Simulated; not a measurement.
# Bi monolayer under uniaxial strain along a, the zigzag direction, with the width clamped, part 2 of 3

Wanted: the shifts of the zone-centre modes of Bi monolayer with strain.

DFT PBE, scalar-relativistic, plane waves, PAW; PAW set soft_1.

So far: Set-up; Bringing the structure to rest.

### Step 3. Tight relaxation

Phonons need small forces and stress, so the relaxation is finished with tight tolerances on 9×9×1 k points.

input.yaml reads:

```yaml
crystal:
  lattice:
    - [4.3410600945, 0.0, 0.0]
    - [-2.1705300472, 3.7594683212, 0.0]
    - [0.0, 0.0, 27.26]
  atoms:
    - { symbol: Bi, position: [0.3333333333, 0.6666666667, 0.3984963514] }
    - { symbol: Bi, position: [0.6666666667, 0.3333333333, 0.3351793639] }
  periodic: [true, true, false]
kpoints:
  mp_grid: { grid: [9, 9, 1] }
hamiltonian:
  xc: pbe
  pseudopotentials: { kind: paw, paw: { folder: soft_1 } }
scf:
  occupations: { method: fixed }
output:
  forces: true
  stress: true
  eigenvalues: true
  write_density: true
  write_potential: true
  elf: true
  volumetric_format: npy
relax:
  adjacent_minimum: "off"
  f_tol: 0.001
  max_steps: 60
  cell: { stress_2d_tol: 0.002 }
```

Command:

```
> dft run input.yaml --threads 4 --pin off --max-ram 16384MiB --backend cpu --events-out ev --progress --plain --runs-dir out
```

Numbers of over 12 decimals in the logs are rounded to 6 here.

What it wrote:

```text
[...]
Crystal: 2 atoms, lattice volume = 444.885 Å³
Basis set: ecut = 420 eV, 8761 PW (Γ), exchange–correlation on 60×60×384 points (8 copies of the dense FFT grid, shifted against one another)
Bands: 19, of which v1, the nominal top of the filled ones, is band 15 counted from 1 (14 counted from 0)
Symmetry: 12 space group operations
[...]
k-points: 12 of 81
[...]
° read free of the cell's end (the report's vacuum.weakly_bound_levels)
--- Relaxed structure (1 steps of the walk, 1 accepted, 1 SCFs on fresh bases) ---
[...]
cell:  # Å, volume = 444.8853 Å³
    - [4.341060, -2.8867518444403807e-11, 0.0]
    - [-2.170530, 3.759468, 0.0]
    - [0.0, 0.0, 27.26]
  atoms:
    - { symbol: Bi, position: [0.333333, 0.666667, 0.3984963514] }
    - { symbol: Bi, position: [0.666667, 0.333333, 0.3351793639] }
[key lines of the parts left out:]
SCF converged after 7 iterations
Free energy (F): -24798.248951 eV
Fermi energy:    -4.167505 eV
P = ½ c Tr σ = 0.0001 N/m
```

Run time: 4.8 s. Hardware: 4 threads of Arm Neoverse V2, shared host; peak memory 0.69 GiB; 18 s of CPU time.

Little changed from the start: no atom moved by 0.005 Å and no cell edge by 0.1 %.

Valence density in the ac plane at fractional y = 0.333, with atoms of Bi within 0.2 Å of it. It is the smooth field of the valence electrons, not physical close to the nuclei.

Values in e/Å³, 24 rows by 14 columns, each cell a mean:
```
0.0 0.0 0.0 0.0 0.0 0.0 0.0 0.0 0.0 0.0 0.0 0.0 0.0 0.0
0.0 0.0 0.0 0.0 0.0 0.0 0.0 0.0 0.0 0.0 0.0 0.0 0.0 0.0
0.0 0.0 0.0 0.0 0.0 0.0 0.0 0.0 0.0 0.0 0.0 0.0 0.0 0.0
0.0 0.0 0.0 0.0 0.0 0.0 0.0 0.0 0.0 0.0 0.0 0.0 0.0 0.0
0.0 0.0 0.0 0.0 0.0 0.0 0.0 0.0 0.0 0.0 0.0 0.0 0.0 0.0
0.0 0.0 0.0 0.0 0.0 0.0 0.0 0.0 0.0 0.0 0.0 0.0 0.0 0.0
0.0 0.0 0.0 0.0 0.0 0.0 0.0 0.0 0.0 0.0 0.0 0.0 0.0 0.0
0.0 0.0 0.0 0.0 0.0 0.0 0.0 0.0 0.0 0.0 0.0 0.0 0.0 0.0
0.0 0.0 0.0 0.0 0.0 0.0 0.0 0.0 0.0 0.0 0.0 0.0 0.0 0.0
0.0 0.0 0.0 0.0 0.0 0.0 0.0 0.0 0.0 0.0 0.0 0.0 0.0 0.0
0.0 0.0 0.0 0.0 0.0 0.0 0.0 0.0 0.0 0.0 0.0 0.0 0.0 0.0
0.0 0.0 0.0 0.0 0.0 0.0 0.0 0.0 0.0 0.0 0.0 0.0 0.0 0.0
0.0 0.0 0.0 0.0 0.0 0.0 0.0 0.0 0.0 0.0 0.0 0.0 0.0 0.0
0.1 0.1 0.1 0.1 0.1 0.1 0.0 0.0 0.0 0.0 0.0 0.0 0.0 0.0
0.2 0.2 0.2 0.2 0.2 0.2 0.1 0.2 0.2 0.2 0.2 0.2 0.1 0.1
0.2 0.1 0.1 0.1 0.1 0.3 0.6 1.9 3.7 5.1 4.3 2.4 0.8 0.3
0.1 0.0 0.0 0.0 0.1 0.2 0.4 1.2 2.3 3.1 2.6 1.5 0.5 0.2
0.0 0.0 0.0 0.0 0.0 0.0 0.0 0.0 0.1 0.1 0.1 0.1 0.0 0.0
0.0 0.0 0.0 0.0 0.0 0.0 0.0 0.0 0.0 0.0 0.0 0.0 0.0 0.0
0.0 0.0 0.0 0.0 0.0 0.0 0.0 0.0 0.0 0.0 0.0 0.0 0.0 0.0
0.0 0.0 0.0 0.0 0.0 0.0 0.0 0.0 0.0 0.0 0.0 0.0 0.0 0.0
0.0 0.0 0.0 0.0 0.0 0.0 0.0 0.0 0.0 0.0 0.0 0.0 0.0 0.0
0.0 0.0 0.0 0.0 0.0 0.0 0.0 0.0 0.0 0.0 0.0 0.0 0.0 0.0
0.0 0.0 0.0 0.0 0.0 0.0 0.0 0.0 0.0 0.0 0.0 0.0 0.0 0.0
```
Columns run along a (4.3 Å), rows up along c (27.3 Å). Atoms in or near the plane, at fractional coordinates: Bi at (0.67, 0.34).

ELF in the ac plane at fractional y = 0.333, with atoms of Bi within 0.2 Å of it. It is the smooth field of the valence electrons, not physical close to the nuclei.

Ten even steps from '_' (0.00) to '@' (0.63), each cell a mean:
```
____________________________
____________________________
____________________________
____________________________
____________________________
____________________________
____________________________
____________________________
____________________________
____________________________
____________________________
____________________________
::------::..______________..
**##%%##**==::..______..::==
**************++========++**
**++====******++------==****
++::....==##%%##**++++##%%%%
::______..==##@@@@@@@@@@##++
____________..::::----::..__
____________________________
____________________________
____________________________
____________________________
____________________________
```
Columns run along a (4.3 Å), rows up along c (27.3 Å). Atoms in or near the plane, at fractional coordinates: Bi at (0.67, 0.34).

Electrostatic potential energy in the ac plane at fractional y = 0.333, with atoms of Bi within 0.2 Å of it. With pseudopotentials it is smooth inside the atoms' cores, unlike the true potential.

Ten even steps from '_' (-18 eV) to '@' (0 eV), each cell a mean:
```
@@@@@@@@@@@@@@@@@@@@@@@@@@@@
@@@@@@@@@@@@@@@@@@@@@@@@@@@@
@@@@@@@@@@@@@@@@@@@@@@@@@@@@
@@@@@@@@@@@@@@@@@@@@@@@@@@@@
@@@@@@@@@@@@@@@@@@@@@@@@@@@@
@@@@@@@@@@@@@@@@@@@@@@@@@@@@
@@@@@@@@@@@@@@@@@@@@@@@@@@@@
@@@@@@@@@@@@@@@@@@@@@@@@@@@@
@@@@@@@@@@@@@@@@@@@@@@@@@@@@
@@@@@@@@@@@@@@@@@@@@@@@@@@@@
@@@@@@@@@@@@@@@@@@@@@@@@@@@@
@@@@@@@@@@@@@@@@@@@@@@@@@@@@
@@@@@@@@@@@@@@@@@@@@@@@@@@@@
%%%%%%%%%%@@@@@@@@@@@@@@@@@@
##**++**####%%####**####%%%%
##%%%%%%%%**::__________..==
%%@@@@@@%%##==....____..--**
@@@@@@@@@@@@@@@@@@%%@@@@@@@@
@@@@@@@@@@@@@@@@@@@@@@@@@@@@
@@@@@@@@@@@@@@@@@@@@@@@@@@@@
@@@@@@@@@@@@@@@@@@@@@@@@@@@@
@@@@@@@@@@@@@@@@@@@@@@@@@@@@
@@@@@@@@@@@@@@@@@@@@@@@@@@@@
@@@@@@@@@@@@@@@@@@@@@@@@@@@@
```
Columns run along a (4.3 Å; values clipped at the 3rd and 97th percentile), rows up along c (27.3 Å). Atoms in or near the plane, at fractional coordinates: Bi at (0.67, 0.34).

The largest force component left is 0.064 meV/Å, within the tolerances set.

### Step 4. Zone-centre response at rest

Phonons follow from the second derivative of the energy, found here by linear response.

The modes at rest are the reference of the series.

input.yaml, the sections that differ from step 3:

```yaml
output:
  eigenvalues: true
phonons:
  method: dfpt
# crystal, kpoints, hamiltonian, scf: as in step 3
# relax: removed
```

What it wrote:

```text
Warning: crystal.symmetry: narrowed to the stabiliser of the run's FFT grids — unitary ops 12 → 6. A phonons.method: dfpt run fills in the rows of the dynamical matrix that it does not solve by its symmetry operations, which is exact only for operations that map its FFT grids onto themselves: filled in by any other, the frequencies could depend on the order in which like atoms are typed, or, by more than the grids' own error, on where the crystal sits among the grids' points. Excluded: 6 operations. The run can therefore solve more perturbations, solve them on more k-points, or both, and cost more. [rest of the remark cut]
[...]
Crystal: 2 atoms, lattice volume = 444.885 Å³
Basis set: ecut = 420 eV, 8761 PW (Γ), exchange–correlation on 60×60×384 points (8 copies of the dense FFT grid, shifted against one another)
Bands: 19, of which v1, the nominal top of the filled ones, is band 15 counted from 1 (14 counted from 0)
Symmetry: 12 space group operations
k-points: 25 of 81 (irreducible under 2 space group operations, time reversal used)
[...]
SCF iter   9: F=-24798.248951 eV  HF=-24798.248951 eV  |F-HF|=1.46e-11  |Δ(HF+E_count)|=  1.02e-10  Δρ=4.12e-8  dr2=8.28e-12  ethr=1.00e-12  ⟨swp⟩=8.0  Hψ=2578  notcnv=0
SCF 1 converged in 9 iterations: F = -24798.248951 eV  dr2 = 8.28e-12
[...]
DFPT response loops at Γ: preconditioner auto → none (the input reference at scf.mixing.eps_inf says where Resta's filter doesn't serve); β = 0.50; Broyden in place of MSR1
SCF converged after 9 iterations
Free energy (F): -24798.248951 eV
[...]
Internal energy: -24798.248951 eV  (E = F + TS)
E sigma→0 (E₀):  -24798.248951 eV
Fermi energy:    -4.167504 eV
[...]
--- Band table (eV; the first three rows and the last of 25) ---
  k-point 0: bands = [... 11 lower, -12.6009, -4.9380, -4.1675, -4.1675, -3.5962, -1.6112, -1.6112, -0.3816]
  k-point 1: bands = [... 11 lower, -12.6444, -5.2636, -4.9094, -4.4186, -2.7809, -1.9496, -1.3995, -0.2304]
  k-point 2: bands = [... 11 lower, -12.8151, -6.3535, -4.9617, -4.9045, -3.1306, -1.4440 (-1.4439°), -1.0881, 0.0841]
  k-point 24: bands = [... 11 lower, -13.3955, -6.6972, -6.6645, -5.2821, -2.1066, -2.0914, -1.0345, 1.0007]
  ° read free of the cell's end (the report's vacuum.weakly_bound_levels)
--- Phonons (Γ-DFPT): 4 representative perturbations + reference, on 25 of 81 k-points (Σ response iterations 16) ---
  ASR residual: 1.079e-4 → 0.000e0 eV/Å²; symmetrization residual: 2.275e-5 eV/Å²
  The last average, over the group as it would stand without the narrowing to the FFT grids, took up to 8.882e-16 eV/Å² of the zone centre's force constants
  ASR residual per site (eV/Å²): 1.08e-4 1.08e-4
  Γ frequencies (cm⁻¹): 0.00 0.00 0.00 111.75 111.75 139.65
  non-analytic LO–TO correction: not included (Born effective charges unavailable; polar crystals: no LO–TO splitting at Γ)
```

Elapsed: 25 s, on 4 threads; peak memory 1.2 GiB.

Numbers from this step:

```yaml
sum_rule_residual_before_enforcement: 1.08e-4 eV/Å²
point_group: -3m
highest_optical_mode_at_the_zone_centre_no_lo_to_term: 139.7 cm⁻¹
lowest_optical_zone_centre_mode: 111.8 cm⁻¹
```

Patterns of degenerate modes are one choice out of their space. Modes at Γ:

```
mode  frequency (cm⁻¹)  symmetry
   1               0.0  acoustic
   2               0.0  acoustic
   3               0.0  acoustic
   4             111.8        Eg
   5             111.8        Eg
   6             139.7       A1g
```

Displacements in mode 5 (111.8 cm⁻¹), the largest set to 1:
```
Bi1  0.00 -1.00  0.00
Bi2  0.00  1.00  0.00
```

Displacements in mode 6 (139.7 cm⁻¹), the largest set to 1:
```
Bi1  0.00  0.00  1.00
Bi2  0.00  0.00 -1.00
```

Before it was imposed, the acoustic sum rule was missed by 1.1e-4 eV/Å². Small misses are needed for a sound result but don't prove that mesh and cutoff are converged. The lowest optical mode is real, 112 cm⁻¹.

### Step 5. A member of the series: uniaxial strain of +5 % along a, the zigzag direction, with the width clamped

The cell takes a uniaxial strain of +5 % along a, the zigzag direction, with the width clamped. The cell is held, and the atoms relax in it.

input.yaml, the sections that differ from step 4:

```yaml
crystal:
  lattice:
    - [4.558113099, 0.0, 0.0]
    - [-2.2790565495, 3.7594683212, 0.0]
    - [0.0, 0.0, 27.26]
  atoms:
    - { symbol: Bi, position: [0.3313826423, 0.6627652845, 0.3978590028] }
    - { symbol: Bi, position: [0.6686173577, 0.3372347155, 0.3358167125] }
  periodic: [true, true, false]
scf:
  occupations: { method: gaussian, width: 0.02 }
output:
  forces: true
  stress: true
  eigenvalues: true
relax:
  adjacent_minimum: "off"
  f_tol: 0.001
  max_steps: 60
# kpoints, hamiltonian: as in step 4
# phonons: removed
```

What it wrote:

```text
[...]
° read free of the cell's end (the report's vacuum.weakly_bound_levels)
--- Relaxed structure (5 steps of the walk, 4 accepted, 0 SCFs on fresh bases) ---
  F+E_penalty+E_count = -24798.22061958 eV   max|allowed force component| = 6.559e-6 eV/Å
  cell:  # Å, volume = 467.1296 Å³
    - [4.558113099, 0.0, 0.0]
    - [-2.2790565495, 3.7594683212, 0.0]
    - [0.0, 0.0, 27.26]
  atoms:
    - { symbol: Bi, position: [0.330917, 0.661835, 0.397700] }
    - { symbol: Bi, position: [0.669083, 0.338165, 0.335976] }
[key lines of the parts left out:]
SCF converged after 3 iterations
Free energy (F): -24798.220620 eV
Fermi energy:    -4.071954 eV
P = ½ c Tr σ = -0.6774 N/m
```

Run time: 15 s. Hardware: 4 threads; peak memory 0.75 GiB.

Step by step:

```
step  energy less that of the first step (eV)  largest force component (eV/Å)
   1                                   0.0000                          0.0588
   2                                   0.0003                          0.0929
   3                                  -0.0004                          0.0038
   4                                  -0.0004                          0.0013
   5                                  -0.0004                          0.0000
```

Relaxation step 2 was tried and not accepted.

The run keeps the 4 symmetry operations that it works with, so distortions that break them were not tested.

Final coordinates:

```
Bi
1.0
     4.55811    0.00000    0.00000
    -2.27906    3.75947    0.00000
     0.00000    0.00000   27.26000
Bi
2
Direct
  0.33092 0.66183 0.39770
  0.66908 0.33817 0.33598
```

Numbers from this step:

```
gap on the k-mesh : 0.3869 eV
area per atom     : 8.568 Å²
```

The largest force component left is 0.0066 meV/Å.

### Step 6. Modes of this member: uniaxial strain of +5 % along a, the zigzag direction, with the width clamped

The zone-centre modes follow for uniaxial strain of +5 % along a, the zigzag direction, with the width clamped.

input.yaml, the sections that differ from step 5:

```yaml
crystal:
  lattice:
    - [4.558113099, 0.0, 0.0]
    - [-2.2790565495, 3.7594683212, 0.0]
    - [0.0, 0.0, 27.26]
  atoms:
    - { symbol: Bi, position: [0.3309173675, 0.6618347349, 0.3976996201] }
    - { symbol: Bi, position: [0.6690826325, 0.3381652651, 0.3359760952] }
  periodic: [true, true, false]
scf:
  occupations: { method: fixed }
output:
  eigenvalues: true
phonons:
  method: dfpt
# kpoints, hamiltonian: as in step 5
# relax: removed
```

What it wrote:

```text
[...]
Crystal: 2 atoms, lattice volume = 467.130 Å³
Basis set: ecut = 420 eV, 9181 PW (Γ), exchange–correlation on 64×64×384 points (8 copies of the dense FFT grid, shifted against one another)
Bands: 19, of which v1, the nominal top of the filled ones, is band 15 counted from 1 (14 counted from 0)
Symmetry: 4 space group operations
k-points: 25 of 81 (irreducible under 2 space group operations, time reversal used)
[...]
SCF iter   9: F=-24798.220620 eV  HF=-24798.220620 eV  |F-HF|=4.37e-11  |Δ(HF+E_count)|=  4.58e-10  Δρ=6.28e-8  dr2=1.92e-11  ethr=1.00e-12  ⟨swp⟩=21.6  Hψ=5053  notcnv=0
SCF 1 converged in 9 iterations: F = -24798.220620 eV  dr2 = 1.92e-11
[...]
SCF converged after 9 iterations
Free energy (F): -24798.220620 eV
[...]
Internal energy: -24798.220620 eV  (E = F + TS)
E sigma→0 (E₀):  -24798.220620 eV
Fermi energy:    -4.265389 eV
[...]
--- Band table (eV; the first three rows and the last of 25) ---
  k-point 0: bands = [... 11 lower, -12.6096, -4.7929, -4.5581, -4.2654, -3.8785, -1.8925 (-1.8925°), -1.7299, -0.3807]
  k-point 1: bands = [... 11 lower, -12.6620, -5.2971, -4.8045, -4.7646, -3.1228, -2.0362, -1.6794, -0.2405]
  k-point 2: bands = [... 11 lower, -12.8513, -6.2754, -5.2839, -4.8625, -3.3465, -1.5634, -1.3658, 0.0795]
  k-point 24: bands = [... 11 lower, -13.4648, -6.6012, -6.5966, -5.2996, -2.1080, -2.0397, -1.0941, 0.8960]
  ° read free of the cell's end (the report's vacuum.weakly_bound_levels)
[...]
ASR residual: 1.014e-4 → 0.000e0 eV/Å²; symmetrization residual: 1.232e-5 eV/Å²
[...]
ASR residual per site (eV/Å²): 1.01e-4 1.01e-4
  Γ frequencies (cm⁻¹): 0.00 0.00 0.00 107.20 109.81 135.50
[...]
```

Run time: 33 s. Hardware: 4 threads; peak memory 1.3 GiB.

Numbers from this step:

```
sum-rule residual before enforcement                    : 1.01e-4 eV/Å²
point group                                             : 2/m
highest optical mode at the zone centre (no LO-TO term) : 135.5 cm⁻¹
lowest optical zone-centre mode                         : 107.2 cm⁻¹
```

Patterns of degenerate modes are one choice out of their space. Modes at Γ:

| mode | frequency (cm⁻¹) | symmetry |
| --- | --- | --- |
| 1 | 0.0 | acoustic |
| 2 | 0.0 | acoustic |
| 3 | 0.0 | acoustic |
| 4 | 107.2 | Bg |
| 5 | 109.8 | Ag |
| 6 | 135.5 | Ag |

The lowest optical mode is real, 107 cm⁻¹, and the highest lies at 135.5 cm⁻¹.

Between step 4 and this run (strain 5 %) the value for the highest optical mode at the zone centre (no LO-TO term) moves from 140 cm⁻¹ to 136 cm⁻¹ (-3 %).

### Step 7. A member of the series: uniaxial strain of -3 % along a, the zigzag direction, with the width clamped

The cell takes a uniaxial strain of -3 % along a, the zigzag direction, with the width clamped. The cell is held, and the atoms relax in it.

input.yaml, the sections that differ from step 6:

```yaml
crystal:
  lattice:
    - [4.2108282918, 0.0, 0.0]
    - [-2.1054141459, 3.7594683212, 0.0]
    - [0.0, 0.0, 27.26]
  atoms:
    - { symbol: Bi, position: [0.3343710105, 0.6687420209, 0.398814563] }
    - { symbol: Bi, position: [0.6656289895, 0.3312579791, 0.3348611523] }
  periodic: [true, true, false]
scf:
  occupations: { method: gaussian, width: 0.02 }
output:
  forces: true
  stress: true
  eigenvalues: true
relax:
  adjacent_minimum: "off"
  f_tol: 0.001
  max_steps: 60
# kpoints, hamiltonian: as in step 6
# phonons: removed
```

What it wrote:

```text
[...]
Crystal: 2 atoms, lattice volume = 431.539 Å³
Basis set: ecut = 420 eV, 8413 PW (Γ), exchange–correlation on 60×60×384 points (8 copies of the dense FFT grid, shifted against one another)
Bands: 19, of which v1, the nominal top of the filled ones, is band 15 counted from 1 (14 counted from 0)
Symmetry: 4 space group operations
[...]
° read free of the cell's end (the report's vacuum.weakly_bound_levels)
--- Relaxed structure (4 steps of the walk, 3 accepted, 0 SCFs on fresh bases) ---
  F+E_penalty+E_count = -24798.23690303 eV   max|allowed force component| = 4.720e-4 eV/Å
  cell:  # Å, volume = 431.5388 Å³
    - [4.2108282918, 0.0, 0.0]
    - [-2.1054141459, 3.7594683212, 0.0]
    - [0.0, 0.0, 27.26]
  atoms:
    - { symbol: Bi, position: [0.334899, 0.669797, 0.398974] }
    - { symbol: Bi, position: [0.665101, 0.330203, 0.334702] }
[key lines of the parts left out:]
SCF converged after 4 iterations
Free energy (F): -24798.236903 eV
Fermi energy:    -3.652506 eV
P = ½ c Tr σ = 0.4996 N/m
```

Wall time 12 s (4 threads); peak memory 0.72 GiB; 44 s of CPU time.

(Part 2 of 3 ends here.)

[Logs are printed without paths, hosts, clocks, repeated set-up lines and the standing remarks that a program may print on its own settings, such as how far it seeks lower states.]

[Hosts, paths, dates, database ids (printed as entryN), source tags and the programs' standing remarks are cut or masked in the printed files.]
